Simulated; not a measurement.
# F-CC-F chair bilayer (AA) in a perpendicular field

Wanted: the out-of-plane response of the F-CC-F chair bilayer (AA). A positive field points along +c.

Method: plane-wave DFT, PBE-D4, built-in PAW, in the first sound run; inputs show where later runs differ.

## (1) The starting structure

The cell holds 8 atoms: 4 F and 4 C. Cell: a = 2.508 Å, b = 2.508 Å, c = 49.033 Å, α = 90.0°, β = 90.0°, γ = 120.0°. Regions: layer 1: F-CC-F chair, 4 atoms (2 F and 2 C); layer 2: F-CC-F chair, 4 atoms (2 F and 2 C). Vacuum lies along c.

Coordinates:

```cif
data_structure
_symmetry_space_group_name_H-M 'P 1'
_symmetry_Int_Tables_number 1
_cell_length_a 2.5080
_cell_length_b 2.5080
_cell_length_c 49.0333
_cell_angle_alpha 90.000
_cell_angle_beta 90.000
_cell_angle_gamma 120.000
_cell_volume 267.10
loop_
_atom_site_label
_atom_site_type_symbol
_atom_site_fract_x
_atom_site_fract_y
_atom_site_fract_z
_atom_site_occupancy
F1 F 0.66667 0.33333 0.40789 1
C2 C 0.66667 0.33333 0.43501 1
C3 C 0.33333 0.66667 0.44534 1
F4 F 0.33333 0.66667 0.47247 1
F5 F 0.66667 0.33333 0.52753 1
C6 C 0.66667 0.33333 0.55466 1
C7 C 0.33333 0.66667 0.56499 1
F8 F 0.33333 0.66667 0.59211 1
```

## (2) Relaxation

The starting cell is a guess, so the in-plane lattice and the atoms are relaxed first, with the slab cut off from its images along the normal.

Contents of input.yaml:

```yaml
crystal:
  lattice:
    - [2.508, 0.0, 0.0]
    - [-1.254, 2.1719917127, 0.0]
    - [0.0, 0.0, 49.0333333347]
  atoms:
    - { symbol: F, position: [0.6666666667, 0.3333333333, 0.407885792] }
    - { symbol: C, position: [0.6666666667, 0.3333333333, 0.4350101972] }
    - { symbol: C, position: [0.3333333333, 0.6666666667, 0.4453433039] }
    - { symbol: F, position: [0.3333333333, 0.6666666667, 0.4724677091] }
    - { symbol: F, position: [0.6666666667, 0.3333333333, 0.5275322909] }
    - { symbol: C, position: [0.6666666667, 0.3333333333, 0.5546566961] }
    - { symbol: C, position: [0.3333333333, 0.6666666667, 0.5649898028] }
    - { symbol: F, position: [0.3333333333, 0.6666666667, 0.592114208] }
  periodic: [true, true, false]
kpoints:
  mp_grid: { grid: [18, 18, 1] }
hamiltonian:
  xc: pbe
  dispersion: d4
scf:
  occupations: { method: fermi_dirac, width: 0.05 }
  convergence: { dr2_threshold: 1.0e-09 }
relax:
  f_tol: 0.004
  max_steps: 90
  cell: {}
output:
  write_potential: true
  write_density: true
  volumetric_format: npy
```

Launch:

```
$ dft run input.yaml --threads 4 --pin off --max-ram 6144MiB --backend cpu --events-out ev --progress --plain --runs-dir out
```

Numbers of over 12 decimals in the logs are rounded to 6 here.

Log:

```text
Warning: relax.cell: scf.convergence.dr2_threshold = 1e-9 eV is looser than the 2.20831122508e-10 eV advised for a relaxation that steers and ends on the stress (1e-10 eV for each atom of the cell: 8, times the square of relax.cell.stress_2d_tol = 0.05 N/m over 19.0 Å (the atoms' height at the walk's start and 5 Å past either face), 2.627e-2 GPa, over a crystal's default 0.05). What an SCF threshold leaves in a stress goes as its square root, and in the free energy as the threshold itself, and one threshold admits the most on a small cell: [figures from the program's tests cut] Set scf.convergence.dr2_threshold to 2.20831122508e-10 eV or tighter. [rest of the remark cut]
Engine: dft, x86_64-unknown-linux-gnu
Pseudopotentials: kind: paw
Pseudopotential: F, paw, valence charge 7, recommended cutoff 420 eV (normal), F.paw
Pseudopotential: C, paw, valence charge 4, recommended cutoff 420 eV (normal), C.paw
Functional definition: PBE
  parameter kappa = 0.804
  parameter beta = 0.066725
  exchange = pbe_x(kappa = kappa, mu = beta*pi^2/3)
  correlation = pbe_c(beta = beta)
Crystal: 8 atoms, lattice volume = 267.102 Å³
Basis set: ecut = 420 eV, 5233 PW (Γ), exchange–correlation on 36×36×720 points (8 copies of the dense FFT grid, shifted against one another)
Bands: 30, of which v1, the nominal top of the filled ones, is band 22 counted from 1 (21 counted from 0)
Symmetry: 12 space group operations
Space group: P-3m1 (ITA 164), of the structure as read, at distance tolerance 6.4e-5 Å
k-points: 37 of 324
Non-local potential: F, projectors of the file, l = 0: 2, l = 1: 2, l = 2: 1
Non-local potential: C, projectors of the file, l = 0: 2, l = 1: 2, l = 2: 1
PAW form: soft (Blöchl's): semilocal exchange-correlation on the pseudo side does not see the compensation charge
PAW one-centre angular grid: F, 110 points (default); XC on 64 Gauss nodes
PAW one-centre angular grid: C, 110 points (default); XC on 64 Gauss nodes
Initial density: superposition of atomic densities (neutral atoms: chi_scale 0, normalization atom), corrected by the library's trained network
Initial wavefunctions: pseudopotential atomic-orbital guess
Functional: x = pbe(κ = 0.804, μ = 0.219515), c = pbe(β = 0.066725)
SCF iter   1: F=—  HF=-4233.002970 eV  |F-HF|=—  |Δ(HF+E_count)|=         —  Δρ=4.64e-3  dr2=2.27e-2  ethr=1.77e-3  ⟨swp⟩=12.8  Hψ=8721  notcnv=0  defer=37
preconditioner: auto → Resta (q_TF=auto, 2.020 Å⁻¹)  ε∞=1.6  [insulator: Δε(μ)=3.167 eV  Ē_g=19.320 eV  σ=0.050 eV  W_gap=1.00  n_scr=30 (ndim 8)  ℏωp=15.1 eV  f_vac=0.760  D(μ)=0.00/eV (n_scr^D=0)  ε∞_Penn≈1.6  vacuum switching on, ρ_ref=2.7e-2 e/Å³]
SCF iter   2: F=—  HF=-4233.001103 eV  |F-HF|=—  |Δ(HF+E_count)|=   1.87e-3  Δρ=2.20e-3  dr2=5.09e-3  ethr=5.15e-5  ⟨swp⟩=4.3  Hψ=3098  notcnv=0  defer=111
SCF iter   3: F=—  HF=-4233.001628 eV  |F-HF|=—  |Δ(HF+E_count)|=   5.25e-4  Δρ=8.22e-4  dr2=1.10e-3  ethr=1.16e-5  ⟨swp⟩=2.9  Hψ=2201  notcnv=0  defer=110
SCF iter   4: F=—  HF=-4233.002030 eV  |F-HF|=—  |Δ(HF+E_count)|=   4.01e-4  Δρ=9.05e-5  dr2=1.20e-5  ethr=2.50e-6  ⟨swp⟩=4.2  Hψ=2569  notcnv=0  defer=110
SCF iter   5: F=—  HF=-4233.002073 eV  |F-HF|=—  |Δ(HF+E_count)|=   4.28e-5  Δρ=5.71e-5  dr2=9.34e-6  ethr=2.73e-8  ⟨swp⟩=3.6  Hψ=2821  notcnv=0  defer=116
SCF iter   6: F=—  HF=-4233.002075 eV  |F-HF|=—  |Δ(HF+E_count)|=   2.22e-6  Δρ=1.66e-5  dr2=5.56e-7  ethr=2.12e-8  ⟨swp⟩=2.3  Hψ=1625  notcnv=0  defer=116
SCF iter   7: F=—  HF=-4233.002012 eV  |F-HF|=—  |Δ(HF+E_count)|=   6.26e-5  Δρ=5.52e-6  dr2=3.77e-8  ethr=1.26e-9  ⟨swp⟩=3.6  Hψ=2287  notcnv=0  defer=116
SCF iter   8: F=—  HF=-4233.002012 eV  |F-HF|=—  |Δ(HF+E_count)|=   1.01e-7  Δρ=1.35e-6  dr2=4.07e-9  ethr=8.57e-11  ⟨swp⟩=3.1  Hψ=2225  notcnv=0  defer=116
SCF iter   9: F=-4233.002012 eV  HF=-4233.002012 eV  |F-HF|=2.15e-10  |Δ(HF+E_count)|=  6.83e-10  Δρ=4.75e-7  dr2=2.60e-10  ethr=2.27e-12  ⟨swp⟩=11.3  Hψ=8439  notcnv=0
SCF 1 converged in 9 iterations: F = -4233.002012 eV  dr2 = 2.60e-10
  greatest PAW one-centre occupation: 0.935 electrons in one spin orbital (limit 2), on the F atom at site 4 (counted from 0), in its partial waves of l = 0
relax step   1: F+E_penalty+E_count = -4233.00201218 eV  Δ(F+E_penalty+E_count) = +0.000e0 eV  max|allowed force component| = 1.750e0 eV/Å  Δτ_max = 0.0000 Å  P = +22.004 N/m  Ω = 267.102 Å³  fix = [c, alpha, beta]  reactions: c +0.000 N/m  (9 SCF iters, accepted)
Crystal: 8 atoms, lattice volume = 278.886 Å³
Basis set: ecut = 420 eV, 5593 PW (Γ), exchange–correlation on 36×36×720 points (8 copies of the dense FFT grid, shifted against one another)
Initial density: handed on by an earlier stage of this run
Initial wavefunctions: those handed on with the density
iter 1 solved again at ethr=1.80e-4 eV; its pass at ethr=3.10e-3 eV (dr2=7.92e-2 eV) is discarded
SCF iter   1: F=—  HF=-4233.310428 eV  |F-HF|=—  |Δ(HF+E_count)|=         —  Δρ=6.32e-3  dr2=8.02e-2  ethr=1.80e-4  ⟨swp⟩=3.9  Hψ=7764  notcnv=0  defer=9
preconditioner: auto → Resta (q_TF=auto, 2.006 Å⁻¹)  ε∞=1.6  [insulator: Δε(μ)=3.067 eV  Ē_g=18.836 eV  σ=0.050 eV  W_gap=1.00  n_scr=30 (ndim 8)  ℏωp=14.7 eV  f_vac=0.762  D(μ)=0.00/eV (n_scr^D=0)  ε∞_Penn≈1.6  vacuum switching on, ρ_ref=2.6e-2 e/Å³]
SCF iter   2: F=—  HF=-4233.287991 eV  |F-HF|=—  |Δ(HF+E_count)|=   2.24e-2  Δρ=2.73e-3  dr2=8.68e-3  ethr=1.80e-4  ⟨swp⟩=4.5  Hψ=2310  notcnv=0  defer=15
SCF iter   3: F=—  HF=-4233.287645 eV  |F-HF|=—  |Δ(HF+E_count)|=   3.46e-4  Δρ=1.12e-3  dr2=1.61e-3  ethr=1.97e-5  ⟨swp⟩=2.9  Hψ=2595  notcnv=0  defer=20
SCF iter   4: F=—  HF=-4233.287440 eV  |F-HF|=—  |Δ(HF+E_count)|=   2.06e-4  Δρ=3.30e-4  dr2=1.37e-4  ethr=3.66e-6  ⟨swp⟩=3.2  Hψ=2255  notcnv=0  defer=22
SCF iter   5: F=—  HF=-4233.287491 eV  |F-HF|=—  |Δ(HF+E_count)|=   5.16e-5  Δρ=7.13e-5  dr2=8.27e-6  ethr=3.11e-7  ⟨swp⟩=3.2  Hψ=2456  notcnv=0  defer=22
SCF iter   6: F=—  HF=-4233.287522 eV  |F-HF|=—  |Δ(HF+E_count)|=   3.06e-5  Δρ=3.70e-5  dr2=4.78e-6  ethr=1.88e-8  ⟨swp⟩=3.4  Hψ=2406  notcnv=0  defer=22
SCF iter   7: F=—  HF=-4233.287526 eV  |F-HF|=—  |Δ(HF+E_count)|=   4.05e-6  Δρ=8.51e-6  dr2=5.59e-8  ethr=1.09e-8  ⟨swp⟩=2.7  Hψ=1817  notcnv=0  defer=22
SCF iter   8: F=—  HF=-4233.287462 eV  |F-HF|=—  |Δ(HF+E_count)|=   6.45e-5  Δρ=2.35e-6  dr2=5.78e-9  ethr=1.27e-10  ⟨swp⟩=3.2  Hψ=2559  notcnv=0  defer=22
SCF iter   9: F=-4233.287462 eV  HF=-4233.287462 eV  |F-HF|=3.02e-10  |Δ(HF+E_count)|=   5.76e-9  Δρ=5.09e-7  dr2=4.37e-10  ethr=2.27e-12  ⟨swp⟩=11.5  Hψ=8706  notcnv=0
SCF 2 converged in 9 iterations: F = -4233.287462 eV  dr2 = 4.37e-10
[...]
relax step   5: F+E_penalty+E_count = -4233.33112985 eV  Δ(F+E_penalty+E_count) = -7.087e-4 eV  max|allowed force component| = 1.030e-2 eV/Å  Δτ_max = 0.0014 Å  P = -0.055 N/m  Ω = 284.421 Å³  energy of the carried Pulay correction = -3.307e-2 eV  fix = [c, alpha, beta]  reactions: c -0.000 N/m  (7 SCF iters, accepted)
relax step   6: F+E_penalty+E_count = -4233.33124395 eV  Δ(F+E_penalty+E_count) = -1.141e-4 eV  max|allowed force component| = 3.236e-3 eV/Å  Δτ_max = 0.0002 Å  P = +0.011 N/m  Ω = 284.362 Å³  energy of the carried Pulay correction = -3.296e-2 eV  fix = [c, alpha, beta]  reactions: c +0.000 N/m  (5 SCF iters, accepted)
relax step   7: F+E_penalty+E_count = -4233.38314129 eV  Δ(F+E_penalty+E_count) = -5.190e-2 eV  max|allowed force component| = 9.142e-3 eV/Å  Δτ_max = 0.0000 Å  P = +1.886 N/m  Ω = 284.362 Å³  fix = [c, alpha, beta]  reactions: c +0.000 N/m  stress off target by 1.89e0 N/m on what of the cell is left free  SCF on the basis re-selected at this cell (its energy is not comparable with the rows above)  (7 SCF iters)
relax step   8: F+E_penalty+E_count = -4233.38218477 eV  Δ(F+E_penalty+E_count) = +9.565e-4 eV  max|allowed force component| = 3.909e-4 eV/Å  Δτ_max = 0.0009 Å  P = +0.221 N/m  Ω = 286.072 Å³  energy of the carried Pulay correction = -3.240e-3 eV  fix = [c, alpha, beta]  reactions: c +0.000 N/m  (8 SCF iters, accepted)
relax step   9: F+E_penalty+E_count = -4233.38177347 eV  Δ(F+E_penalty+E_count) = +4.113e-4 eV  max|allowed force component| = 1.141e-4 eV/Å  Δτ_max = 0.0006 Å  P = +0.003 N/m  Ω = 286.300 Å³  energy of the carried Pulay correction = -3.684e-3 eV  fix = [c, alpha, beta]  reactions: c +0.000 N/m  (7 SCF iters, accepted)
relax step  10: F+E_penalty+E_count = -4233.38570509 eV  Δ(F+E_penalty+E_count) = -3.932e-3 eV  max|allowed force component| = 5.708e-4 eV/Å  Δτ_max = 0.0000 Å  P = +0.057 N/m  Ω = 286.300 Å³  fix = [c, alpha, beta]  reactions: c +0.000 N/m  stress off target by 5.66e-2 N/m on what of the cell is left free  SCF on the basis re-selected at this cell (its energy is not comparable with the rows above)  (5 SCF iters)
relax step  11: F+E_penalty+E_count = -4233.38559916 eV  Δ(F+E_penalty+E_count) = +1.059e-4 eV  max|allowed force component| = 3.774e-5 eV/Å  Δτ_max = 0.0003 Å  P = +0.000 N/m  Ω = 286.359 Å³  energy of the carried Pulay correction = -1.081e-4 eV  fix = [c, alpha, beta]  reactions: c +0.000 N/m  (6 SCF iters, accepted)
iter 1 solved again at ethr=2.38e-7 eV; its pass at ethr=3.10e-3 eV (dr2=1.05e-4 eV) is discarded
SCF iter   1: F=—  HF=-4233.385693 eV  |F-HF|=—  |Δ(HF+E_count)|=         —  Δρ=2.36e-6  dr2=2.70e-9  ethr=2.38e-7  ⟨swp⟩=6.0  Hψ=13143  notcnv=0
eigensolver tolerance schedule: the retry pair's looser diagonalisation over-reported the residual by 38889.94 of it (diagonalisation noise at an unbounded share of the residual, at the tolerance the schedule requests for it); recorded, not acted on — ethr = c·dr2/N_el stays at c = 1.0e-1
SCF iter   2: F=—  HF=-4233.385741 eV  |F-HF|=—  |Δ(HF+E_count)|=   4.82e-5  Δρ=8.97e-7  dr2=4.36e-10  ethr=2.27e-12  ⟨swp⟩=18.6  Hψ=13519  notcnv=0
SCF iter   3: F=-4233.385741 eV  HF=-4233.385741 eV  |F-HF|=7.55e-11  |Δ(HF+E_count)|=  6.14e-10  Δρ=4.24e-7  dr2=9.31e-11  ethr=1.00e-12  ⟨swp⟩=7.6  Hψ=7434  notcnv=0
SCF 12 converged in 3 iterations: F = -4233.385741 eV  dr2 = 9.31e-11
relax step  12: F+E_penalty+E_count = -4233.38574130 eV  Δ(F+E_penalty+E_count) = -1.421e-4 eV  max|allowed force component| = 5.251e-5 eV/Å  Δτ_max = 0.0000 Å  P = +0.002 N/m  Ω = 286.359 Å³  fix = [c, alpha, beta]  reactions: c +0.000 N/m  stress off target by 2.16e-3 N/m on what of the cell is left free  SCF on the basis re-selected at this cell (its energy is not comparable with the rows above)  (3 SCF iters)
basis re-selected at this cell: Δ(F+E_penalty+E_count) = -1.421e-4 eV, ΔP = +0.002 N/m vs the last step (what re-selecting the basis moved, of the pressure what is left beyond the Pulay correction that the steps carried, after the strain that the cell walked since its last selection, with what the two solves' SCF thresholds leave and, on support functions, any second-order correction that the steps lacked; it is no m [...]
WARN: The output density's exchange-correlation potential varies sharply where the density is thin. Do not read a vacuum level from v_tot or v_xc, or from such a field of the output density. On a cell that repeats whose density bears no net charge and no dipole along the vacuum's axis use v_es (v_loc + v_h of the components); under efield.dipole_correction with no amplitude use v_es + v_field, which holds any externa [...]
SCF converged after 3 iterations
Free energy (F): -4233.385741 eV
Harris-Foulkes:  -4233.385741 eV  (|F-HF|=7.55e-11)
Internal energy: -4233.385741 eV  (E = F + TS)
E sigma→0 (E₀):  -4233.385741 eV
Fermi energy:    -6.104820 eV
--- Per-component energies (eV) ---
  E_band       = -764.645941
  E_kinetic    = 1183.275148
  E_local      = -257980.780991  (includes V_loc(G=0)·N_el)
  E_nonlocal   = 399.070662
  E_hartree    = 128283.144509
  E_xc         = -508.241181
  E_vxc        = -643.464478  (∫ρ·V_xc dr)
  E_paw        = -1197.487079  (= ΣΔE_a)
  E_vpaw       = -289.042855  (= ΣTr[D̂ρ^β])
  E_aug_tail   = 0.008278  (compensation charges beyond the density's cutoff)
  E_ewald      = 125588.388204
  E_disp       = -0.763291  (pairwise vdW)
  E_smearing   = -0.000000  (= −TS)
  E_closure    = -0.000000  (closes the sum)
  Σ components = -4233.385741   (vs F -4233.385741, Δ=0.00e0)
--- Forces (eV/Å), atoms counted from 1 ---
  atom   1  F     -0.00000000     0.00000000     0.00001647
  atom   2  C      0.00000000    -0.00000000    -0.00005251
  atom   3  C      0.00000000     0.00000000     0.00003896
  atom   4  F      0.00000000    -0.00000000    -0.00003842
  atom   5  F     -0.00000000     0.00000000     0.00003842
  atom   6  C      0.00000000    -0.00000000    -0.00003896
  atom   7  C      0.00000000     0.00000000     0.00005251
  atom   8  F      0.00000000    -0.00000000    -0.00001647
  max |Σ_I F_I| component: 1.16e-17 eV/Å
--- 2D stress c σ (N/m, compression-positive) ---
        0.002164      -0.000000      -0.000000
        0.000000       0.002164      -0.000000
       -0.000000      -0.000000       0.000000
  P = ½ c Tr σ = 0.0022 N/m
--- Band table (eV; the first three rows and the last of 37) ---
  k-point 0: bands = [... 18 lower, -7.6978, -7.6978, -7.6916, -7.6916, -4.6032, -4.3288, -0.2875, -0.2875, ... 4 higher]
  k-point 1: bands = [... 18 lower, -7.9183, -7.9112, -7.7759, -7.7685, -4.4249, -4.1487, -0.2719, -0.2645, ... 4 higher]
  k-point 2: bands = [... 18 lower, -8.4580, -8.4510, -7.9764, -7.9667, -4.0076, -3.7381, -0.2203 (-0.2203°), -0.1869 (-0.1869°), ... 4 higher]
  k-point 36: bands = [... 18 lower, -11.3283, -11.3283, -10.7366, -10.6647, 1.2308, 1.2308, 1.2887, 1.2887, ... 4 higher]
  ° read free of the cell's end (the report's vacuum.weakly_bound_levels)
--- Relaxed structure (9 steps of the walk, 9 accepted, 3 SCFs on fresh bases) ---
  F+E_penalty+E_count = -4233.38574130 eV   max|allowed force component| = 5.251e-5 eV/Å   (the final SCF, on the basis selected at the relaxed cell)
  cell:  # Å, volume = 286.3592 Å³
    - [2.596836, 0, 0]
    - [-1.298418, 2.248926, 0]
    - [0, 0, 49.0333333347]
  atoms:
    - { symbol: F, position: [0.666667, 0.333333, 0.406617] }
    - { symbol: C, position: [0.666667, 0.333333, 0.434585] }
    - { symbol: C, position: [0.333333, 0.666667, 0.444621] }
    - { symbol: F, position: [0.333333, 0.666667, 0.472584] }
    - { symbol: F, position: [0.666667, 0.333333, 0.527416] }
    - { symbol: C, position: [0.666667, 0.333333, 0.555379] }
    - { symbol: C, position: [0.333333, 0.666667, 0.565415] }
    - { symbol: F, position: [0.333333, 0.666667, 0.593383] }
```

Wall time 23 s (4 threads of AMD EPYC 9R45, shared host); peak memory 0.91 GiB.

Step by step:

```
step  energy less that of the first step (eV)  largest force component (eV/Å)  volume (Å³)
   1                                   0.0000                          1.7498       267.10
   2                                  -0.2855                          0.8283       278.89
   3                                  -0.3293                          0.1551       283.57
   4                                  -0.3284                          0.0258       284.73
   5                                  -0.3291                          0.0103       284.42
   6                                  -0.3292                          0.0032       284.36
  7*                                  -0.3811                          0.0091       284.36
   8                                  -0.3802                          0.0004       286.07
   9                                  -0.3798                          0.0001       286.30
 10*                                  -0.3837                          0.0006       286.30
  11                                  -0.3836                          0.0000       286.36
 12*                                  -0.3837                          0.0001       286.36
```

Relaxation steps marked * repeat the geometry before them on a plane-wave basis chosen anew for their cell, so energy and pressure can jump there.

Forces are held to the 12 operations that the run works with; a distortion that breaks them can't arise in this run.

```
cell as run  before  after  change
      a (Å)   2.508  2.597  +3.5 %
      b (Å)   2.508  2.597  +3.5 %
```

The atoms that moved most (Å, along periodic axes as changes of fractional coordinates times the final cell, across vacuum about the mean position):

```
atom     dx     dy      dz  length
  F8  0.000  0.000   0.062   0.062
  F1  0.000  0.000  -0.062   0.062
  C6  0.000  0.000   0.035   0.035
  C3  0.000  0.000  -0.035   0.035
  C2  0.000  0.000  -0.021   0.021
  C7  0.000  0.000   0.021   0.021
  F5  0.000  0.000  -0.006   0.006
  F4  0.000  0.000   0.006   0.006
```

This step gave:

```yaml
gap_on_the_k_mesh: 3.088 eV
```

The lattice constant a goes from 2.508 to 2.597 Å.

(Continued in part 2 of 4.)

[Logs are printed without paths, hosts, clocks, repeated set-up lines and the standing remarks that a program may print on its own settings, such as how far it seeks lower states.]

[Hosts, paths, dates, database ids (printed as entryN), source tags and the programs' standing remarks are cut or masked in the printed files.]

[Maps of the electrostatic potential energy from the program leave out the sawtooth potential of an applied field or a dipole correction, so their vacuum need not be flat; planar profiles and work functions include it.]
